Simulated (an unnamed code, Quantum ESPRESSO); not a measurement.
# Ta(110), 5 layers: capacitance across a vacuum gap, part 5 of 6

How does the Fermi level of Ta(110), 5 layers move as charge is added against a counter-electrode?

Quantum ESPRESSO 7.5; plane-wave DFT, PBE, GBRV ultrasoft pseudopotentials; geometry by the unnamed code with PAW datasets.

So far. Step 8 (Ground state: charge 0.0465 e): Gauss's law asks for a slope of 180.95 q/A = 1.086 eV/Å in the gap; the run gives 1.084. Step 10 (Self-consistent run: constant Fermi level -5.5 eV): Gauss's law asks for a slope of 180.95 q/A = 0.187 eV/Å in the gap; the run gives 0.187.

**11. SCF with pw.x: constant Fermi level -5.0 eV**

Contents of mu1.in:

```
&control
  prefix = 'mu1'
  outdir = './out'
  pseudo_dir = './pseudo'
  calculation = 'scf'
  tprnfor = .true.
/
&system
  ibrav = 0
  nat = 5
  ntyp = 1
  ecutwfc = 40
  ecutrho = 200
  occupations = 'smearing'
  smearing = 'mv'
  degauss = 0.02
  assume_isolated = 'esm'
  esm_bc = 'bc3'
  lgcscf = .true.
  gcscf_mu = -5.0
  gcscf_conv_thr = 0.001
/
&electrons
  conv_thr = 1e-09
  mixing_beta = 0.2
  electron_maxstep = 160
  mixing_mode = 'TF'
  diagonalization = 'rmm-davidson'
  diago_rmm_conv = .false.
  diago_full_acc = .true.
/
ATOMIC_SPECIES
  Ta  180.9479  ta_pbe_v1.uspp.F.UPF
CELL_PARAMETERS angstrom
  2.34052344570000 -1.65500000000000 0.00000000000000
  2.34052344570000 1.65500000000000 0.00000000000000
  0.00000000000000 0.00000000000000 24.36209378290000
ATOMIC_POSITIONS crystal
  Ta  0.000000000000 0.000000000000 -0.129165762997
  Ta  0.500000000000 0.500000000000 -0.033093419297
  Ta  0.000000000000 0.000000000000 0.062978924303
  Ta  0.500000000000 0.500000000000 0.159989652351
  Ta  0.000000000000 0.000000000000 0.252307888085
K_POINTS automatic
  10 10 1 0 0 0
```

On the command line:

```bash
OMP_NUM_THREADS=1 mpirun -n 4 pw.x -nk 4 -in mu1.in > mu1.out
```

What it wrote:

```text
[banner, memory and clock lines left out]
Program PWSCF v.7.5 starts
[...]
Message from routine iosys:
[...]
Message from routine setup:
[...]
number of electrons       =        65.00
     number of Kohn-Sham states=           40
     kinetic-energy cutoff     =      40.0000  Ry
     charge density cutoff     =     200.0000  Ry
[...]
number of k points=    31  Marzari-Vanderbilt smearing, width (Ry)=  0.0200
[...]
Dense  grid:    60823 G-vectors     FFT dimensions: (  25,  25, 216)
[...]
negative rho (up, down):  4.657E-01 0.000E+00
     Starting wfcs are   65 randomized atomic wfcs
[...]
negative rho (up, down):  4.684E-01 0.000E+00
[...]
estimated scf accuracy    <       0.21124217 Ry
[...]
the Fermi energy          =      -7.40322351 eV
[...]
negative rho (up, down):  4.696E-01 0.000E+00
[...]
estimated scf accuracy    <       0.12691358 Ry
[...]
the Fermi energy          =      -4.77436684 eV
[...]
negative rho (up, down):  4.704E-01 0.000E+00
[...]
estimated scf accuracy    <       0.19023739 Ry
[...]
the Fermi energy          =      -6.06853120 eV
[...]
negative rho (up, down):  4.769E-01 0.000E+00
[...]
estimated scf accuracy    <       0.06262245 Ry
[...]
the Fermi energy          =      -4.77804543 eV
[...]
negative rho (up, down):  4.804E-01 0.000E+00
[...]
estimated scf accuracy    <       0.03601926 Ry
[...]
the Fermi energy          =      -4.84172997 eV
[...]
negative rho (up, down):  4.812E-01 0.000E+00
[...]
estimated scf accuracy    <       0.00317736 Ry
[...]
the Fermi energy          =      -5.22100612 eV
[...]
negative rho (up, down):  4.828E-01 0.000E+00
[...]
estimated scf accuracy    <       0.00209597 Ry
[...]
the Fermi energy          =      -4.99963706 eV
[...]
negative rho (up, down):  4.843E-01 0.000E+00
[...]
estimated scf accuracy    <       0.00298896 Ry
[...]
the Fermi energy          =      -5.20112988 eV
[...]
negative rho (up, down):  4.860E-01 0.000E+00
[...]
estimated scf accuracy    <       0.00063346 Ry
[...]
the Fermi energy          =      -4.88266221 eV
[...]
negative rho (up, down):  4.862E-01 0.000E+00
[...]
estimated scf accuracy    <       0.00026908 Ry
[...]
the Fermi energy          =      -5.04206673 eV
[...]
negative rho (up, down):  4.861E-01 0.000E+00
[...]
estimated scf accuracy    <       0.00026852 Ry
[...]
the Fermi energy          =      -5.01188010 eV
[...]
negative rho (up, down):  4.856E-01 0.000E+00
[...]
estimated scf accuracy    <       0.00018797 Ry
[...]
the Fermi energy          =      -4.99675342 eV
[...]
negative rho (up, down):  4.854E-01 0.000E+00
[...]
estimated scf accuracy    <       0.00002530 Ry
[...]
the Fermi energy          =      -4.98288317 eV
[...]
negative rho (up, down):  4.854E-01 0.000E+00
[...]
estimated scf accuracy    <       0.00001435 Ry
[...]
the Fermi energy          =      -4.98529184 eV
[...]
negative rho (up, down):  4.852E-01 0.000E+00
[...]
estimated scf accuracy    <       0.00001163 Ry
[...]
the Fermi energy          =      -4.98677642 eV
[...]
negative rho (up, down):  4.852E-01 0.000E+00
[...]
estimated scf accuracy    <       0.00001745 Ry
[...]
the Fermi energy          =      -4.99728370 eV
[...]
negative rho (up, down):  4.854E-01 0.000E+00
[...]
estimated scf accuracy    <       0.00000555 Ry
[...]
the Fermi energy          =      -4.99291135 eV
[...]
negative rho (up, down):  4.854E-01 0.000E+00
[...]
estimated scf accuracy    <       0.00000418 Ry
[...]
the Fermi energy          =      -4.99413548 eV
[...]
negative rho (up, down):  4.854E-01 0.000E+00
[...]
estimated scf accuracy    <       0.00000108 Ry
[...]
the Fermi energy          =      -4.99148281 eV
[...]
negative rho (up, down):  4.853E-01 0.000E+00
[...]
estimated scf accuracy    <       0.00000140 Ry
[...]
the Fermi energy          =      -4.99627508 eV
[...]
negative rho (up, down):  4.853E-01 0.000E+00
[...]
estimated scf accuracy    <       0.00000063 Ry
[...]
the Fermi energy          =      -4.99629720 eV
[...]
negative rho (up, down):  4.853E-01 0.000E+00
[...]
estimated scf accuracy    <       0.00000024 Ry
[...]
the Fermi energy          =      -4.99651762 eV
[...]
negative rho (up, down):  4.854E-01 0.000E+00
[...]
estimated scf accuracy    <       0.00000086 Ry
[...]
the Fermi energy          =      -5.00000078 eV
[...]
negative rho (up, down):  4.855E-01 0.000E+00
[...]
estimated scf accuracy    <       0.00000025 Ry
[...]
the Fermi energy          =      -4.99913184 eV
[...]
negative rho (up, down):  4.856E-01 0.000E+00
[...]
estimated scf accuracy    <       0.00000030 Ry
[...]
the Fermi energy          =      -4.99969026 eV
[...]
negative rho (up, down):  4.856E-01 0.000E+00
[...]
estimated scf accuracy    <       0.00000006 Ry
[...]
the Fermi energy          =      -4.99963535 eV
[...]
negative rho (up, down):  4.857E-01 0.000E+00
[...]
estimated scf accuracy    <       0.00000018 Ry
[...]
the Fermi energy          =      -5.00053481 eV
[...]
negative rho (up, down):  4.859E-01 0.000E+00
[...]
estimated scf accuracy    <       0.00000004 Ry
[...]
the Fermi energy          =      -5.00015634 eV
[...]
negative rho (up, down):  4.859E-01 0.000E+00
[...]
estimated scf accuracy    <       0.00000005 Ry
[...]
the Fermi energy          =      -4.99996554 eV
[...]
negative rho (up, down):  4.859E-01 0.000E+00
[...]
estimated scf accuracy    <       0.00000001 Ry
[...]
the Fermi energy          =      -5.00037964 eV
[...]
negative rho (up, down):  4.859E-01 0.000E+00
[...]
estimated scf accuracy    <          9.0E-09 Ry
[...]
the Fermi energy          =      -4.99999006 eV
[...]
negative rho (up, down):  4.859E-01 0.000E+00
[...]
estimated scf accuracy    <          4.7E-09 Ry
[...]
the Fermi energy          =      -4.99993479 eV
[...]
negative rho (up, down):  4.859E-01 0.000E+00
[...]
estimated scf accuracy    <          3.3E-09 Ry
[...]
the Fermi energy          =      -4.99987802 eV
[...]
negative rho (up, down):  4.859E-01 0.000E+00
[...]
estimated scf accuracy    <          1.9E-09 Ry
[...]
the Fermi energy          =      -4.99993783 eV
[...]
negative rho (up, down):  4.859E-01 0.000E+00
[...]
estimated scf accuracy    <          6.9E-09 Ry
[...]
the Fermi energy          =      -4.99970384 eV
[...]
negative rho (up, down):  4.859E-01 0.000E+00
[...]
estimated scf accuracy    <          2.1E-09 Ry
[...]
the Fermi energy          =      -4.99981513 eV
[...]
negative rho (up, down):  4.859E-01 0.000E+00
[...]
the Fermi energy is    -4.9999 ev
!    total energy              =    -709.22437475 Ry
     estimated scf accuracy    <          7.0E-10 Ry
!    total charge of GC-SCF    =       0.00253757 e
     smearing contrib. (-TS)   =       0.00243824 Ry
     internal energy E=F+TS    =    -709.22681299 Ry
[...]
one-electron contribution =  -63457.39645451 Ry
     hartree contribution      =   31704.47910953 Ry
     xc contribution           =    -211.02962471 Ry
     ewald contribution        =   31254.72108923 Ry
[...]
convergence has been achieved in  37 iterations
     negative rho (up, down):  4.859E-01 0.000E+00
[...]
Total force =     0.025920     Total SCF correction =     0.000682
[...]
```

Read from the output:

```
Fermi energy                                                   : -5.000 eV
charge found by GC-SCF                                         : 0.002538 e
vacuum line at the lower end of the cell, over the Fermi level : 4.823 eV
slope of the potential above                                   : 0.05965 eV/Å
vacuum line at the upper end of the cell, over the Fermi level : 5.000 eV
```

Gauss's law asks for a slope of 180.95 q/A = 0.059 eV/Å in the gap; the run gives 0.060.

**12. Ground state: between two electrodes with a field of 0.002 Ry/bohr**

bc2 puts electrodes at both ends of the cell; esm_efield times the cell length sets the bias between them, and the slab stays neutral.

Contents of bc2.in:

```
&control
  prefix = 'bc2'
  outdir = './out'
  pseudo_dir = './pseudo'
  calculation = 'scf'
  tprnfor = .true.
/
&system
  ibrav = 0
  nat = 5
  ntyp = 1
  ecutwfc = 40
  ecutrho = 200
  occupations = 'smearing'
  smearing = 'mv'
  degauss = 0.02
  assume_isolated = 'esm'
  esm_bc = 'bc2'
  esm_efield = 0.002
/
&electrons
  conv_thr = 1e-07
  mixing_beta = 0.4
  electron_maxstep = 120
  mixing_mode = 'local-TF'
/
ATOMIC_SPECIES
  Ta  180.9479  ta_pbe_v1.uspp.F.UPF
CELL_PARAMETERS angstrom
  2.34052344570000 -1.65500000000000 0.00000000000000
  2.34052344570000 1.65500000000000 0.00000000000000
  0.00000000000000 0.00000000000000 24.36209378290000
ATOMIC_POSITIONS crystal
  Ta  0.000000000000 0.000000000000 -0.190736825541
  Ta  0.500000000000 0.500000000000 -0.094664481841
  Ta  0.000000000000 0.000000000000 0.001407861759
  Ta  0.500000000000 0.500000000000 0.098418589808
  Ta  0.000000000000 0.000000000000 0.190736825541
K_POINTS automatic
  10 10 1 0 0 0
```

On the command line:

```bash
OMP_NUM_THREADS=1 mpirun -n 4 pw.x -nk 4 -in bc2.in > bc2.out
```

What it wrote:

```text
[banner, memory and clock lines left out]
Program PWSCF v.7.5 starts
[citation notice left out]

[...]
Message from routine setup:
[...]
bravais-lattice index     =            0
     lattice parameter (alat)  =       5.4170  a.u.
     unit-cell volume          =    1273.6562 (a.u.)^3
     number of atoms/cell      =            5
     number of atomic types    =            1
     number of electrons       =        65.00
     number of Kohn-Sham states=           40
     kinetic-energy cutoff     =      40.0000  Ry
     charge density cutoff     =     200.0000  Ry
     scf convergence threshold =      1.0E-07
     mixing beta               =       0.4000
     number of iterations used =            8  local-TF  mixing
     Exchange-correlation= SLA  PW   PBE  PBE
                           (   1   4   3   4   0   0   0)

     Effective Screening Medium Method
     Boundary Conditions: Metal-Slab-Metal
     total charge in unit cell        =   0.0000
     field strength                   =   0.0020 Ry/a.u.
     grid points for fit at edges     =        4

[...]
PseudoPot. # 1 for Ta read from file:
     ./pseudo/ta_pbe_v1.uspp.F.UPF
     Pseudo is Ultrasoft + core correction, Zval = 13.0
     Generated by new atomic code, or converted to UPF format
     Using radial grid of  921 points,  7 beta functions with:
                l(1) =   0
                l(2) =   0
                l(3) =   1
                l(4) =   1
                l(5) =   2
                l(6) =   2
                l(7) =   3
     Q(r) pseudized with  6 coefficients,  rinner =    1.300   1.300   1.300
                                                       1.300   1.300   1.300
                                                       1.300

     atomic species   valence    mass     pseudopotential
     Ta               13.00   180.94790     Ta( 1.00)

      4 Sym. Ops. (no inversion) found

[...]
number of k points=    31  Marzari-Vanderbilt smearing, width (Ry)=  0.0200
[...]
Dense  grid:    60823 G-vectors     FFT dimensions: (  25,  25, 216)

     Smooth grid:    43425 G-vectors     FFT dimensions: (  24,  24, 192)

     Initial potential from superposition of free atoms

     starting charge      64.9944, renormalised to      65.0000

     negative rho (up, down):  4.676E-01 0.000E+00
     Starting wfcs are   65 randomized atomic wfcs

     Self-consistent Calculation

     iteration #  1     ecut=    40.00 Ry     beta= 0.40
     Davidson diagonalization with overlap
     ethr =  1.00E-02,  avg # of iterations =  1.2

     negative rho (up, down):  4.730E-01 0.000E+00

     total energy              =    -709.15160481 Ry
     estimated scf accuracy    <       5.45987614 Ry

     iteration #  2     ecut=    40.00 Ry     beta= 0.40
[...]
negative rho (up, down):  4.808E-01 0.000E+00

[...]
total energy              =    -709.10925885 Ry
     estimated scf accuracy    <       1.67858919 Ry

     iteration #  3     ecut=    40.00 Ry     beta= 0.40
[...]
negative rho (up, down):  4.802E-01 0.000E+00

[...]
total energy              =    -709.17246262 Ry
     estimated scf accuracy    <       0.21666436 Ry

     iteration #  4     ecut=    40.00 Ry     beta= 0.40
[...]
negative rho (up, down):  4.815E-01 0.000E+00

[...]
total energy              =    -709.20170230 Ry
     estimated scf accuracy    <       0.08881191 Ry

     iteration #  5     ecut=    40.00 Ry     beta= 0.40
[...]
negative rho (up, down):  4.841E-01 0.000E+00

[...]
total energy              =    -709.21172415 Ry
     estimated scf accuracy    <       0.28371084 Ry

     iteration #  6     ecut=    40.00 Ry     beta= 0.40
[...]
negative rho (up, down):  4.854E-01 0.000E+00

[...]
total energy              =    -709.22183139 Ry
     estimated scf accuracy    <       0.01240432 Ry

[...]
iteration # 21     ecut=    40.00 Ry     beta= 0.40
[...]
negative rho (up, down):  4.875E-01 0.000E+00

[...]
total energy              =    -709.22425700 Ry
     estimated scf accuracy    <       0.00000112 Ry

     iteration # 22     ecut=    40.00 Ry     beta= 0.40
[...]
negative rho (up, down):  4.875E-01 0.000E+00

[...]
total energy              =    -709.22420725 Ry
     estimated scf accuracy    <       0.00000054 Ry

     iteration # 23     ecut=    40.00 Ry     beta= 0.40
[...]
negative rho (up, down):  4.875E-01 0.000E+00

[...]
total energy              =    -709.22420807 Ry
     estimated scf accuracy    <       0.00000014 Ry

     iteration # 24     ecut=    40.00 Ry     beta= 0.40
[...]
c_bands:  4 eigenvalues not converged
[...]
negative rho (up, down):  4.875E-01 0.000E+00

[...]
End of self-consistent calculation

          k = 0.0000 0.0000 0.0000 (  5519 PWs)   bands (ev):

   -71.7371 -71.6851 -71.3829 -71.3378 -71.2916 -38.5427 -38.4779 -38.1219
   -37.8552 -37.8372 -37.7358 -37.6400 -37.6091 -37.5913 -37.4595 -37.4368
   -37.3673 -37.3445 -37.3353 -37.2905 -11.7734 -10.9599  -9.7825  -8.9071
    -8.5800  -5.6618  -5.3955  -4.8101  -4.6105  -4.4956  -4.1773  -3.9003
    -3.7045  -3.6634  -3.4760  -3.2035  -2.8837  -2.3941  -0.9381  -0.8669

          k = 0.0612 0.0866 0.0000 (  5501 PWs)   bands (ev):

   -71.7316 -71.6795 -71.3764 -71.3324 -71.2881 -38.5172 -38.4640 -38.1346
   -37.9170 -37.8789 -37.7475 -37.6800 -37.6510 -37.6040 -37.5272 -37.4202
   -37.4139 -37.3897 -37.3616 -37.3213 -11.4529 -10.6557  -9.4841  -8.5860
    -8.2544  -5.6087  -5.3646  -4.8008  -4.7458  -4.5943  -4.2118  -4.0661
    -3.9303  -3.7743  -3.4206  -3.2867  -3.0968  -2.1621  -1.1567  -1.0888

[...]
the Fermi energy is    -4.1716 ev

!    total energy              =    -709.22421494 Ry
     estimated scf accuracy    <       0.00000002 Ry
     smearing contrib. (-TS)   =       0.00241625 Ry
     internal energy E=F+TS    =    -709.22663119 Ry

     The total energy is F=E-TS. E is the sum of the following terms:
     one-electron contribution =  -30341.86763059 Ry
     hartree contribution      =   15148.69759136 Ry
     xc contribution           =    -211.03049472 Ry
     ewald contribution        =   14694.97390276 Ry

     convergence has been achieved in  24 iterations

     negative rho (up, down):  4.875E-01 0.000E+00

     Forces acting on atoms (cartesian axes, Ry/au):

     atom    1 type  1   force =     0.00000000    0.00000000    0.01813599
     atom    2 type  1   force =     0.00000000    0.00000000   -0.01841831
     atom    3 type  1   force =     0.00000000    0.00000000    0.00081189
     atom    4 type  1   force =     0.00000000    0.00000000    0.00083828
     atom    5 type  1   force =     0.00000000    0.00000000   -0.00140515

     Total force =     0.025913     Total SCF correction =     0.000567

[...]
```

This step gave:

| Property | Result |
| --- | --- |
| Fermi energy | -4.172 eV |
| slope of the potential below | -0.1114 eV/Å |
| vacuum line at the lower end of the cell, over the Fermi level | 5.425 eV |
| slope of the potential above | -0.1101 eV/Å |
| vacuum line at the upper end of the cell, over the Fermi level | 4.173 eV |

The potential energy, planar mean oscillates, so the rows of the table below give means over windows of 2.37 Å about each position, cut where the curve ends. Its maxima inside the range that stand out by 2 % of the span (Å: eV): -3.5: -1.27, -1.1: -1.28, 1.2: -1.13, 3.5: -2.09, 7.8: 4.60. Its minima: -4.8: -7.91, -2.3: -7.73, 0.1: -7.60, 2.4: -7.71, 4.8: -7.93.

Electrostatic potential energy of an electron; zero at the Fermi level. Potential energy, planar mean against z; means over each step:

z (Å), potential energy, planar mean (eV) and a bar from the least value:
```
   -10.99       5.29 ##############################
    -8.62       5.01 #############################
    -6.26       1.19 ###################
    -3.89      -5.44 #
    -1.52      -5.38 #
     0.85      -5.26 #
     3.22      -5.79 
     5.59      -2.30 #########
     7.96       4.54 ############################
    10.33       4.38 ############################
```

The set field of 0.051 V/Å over 24.4 Å is a bias of 1.25 V; the two ends of the cell differ by 1.25 eV. The slope in the vacuum is 0.110 eV/Å in size, more than the set field, because the slab carries little of the drop.

[end of part 5 of 6]

[Logs are printed without paths, hosts, clocks, repeated set-up lines and the standing remarks that a program may print on its own settings, such as how far it seeks lower states.]

[Hosts, paths, dates, database ids (printed as entryN), source tags and the programs' standing remarks are cut or masked in the printed files.]

[Maps of the electrostatic potential energy from the unnamed code leave out the sawtooth potential of an applied field or a dipole correction, so their vacuum need not be flat; planar profiles and work functions include it.]
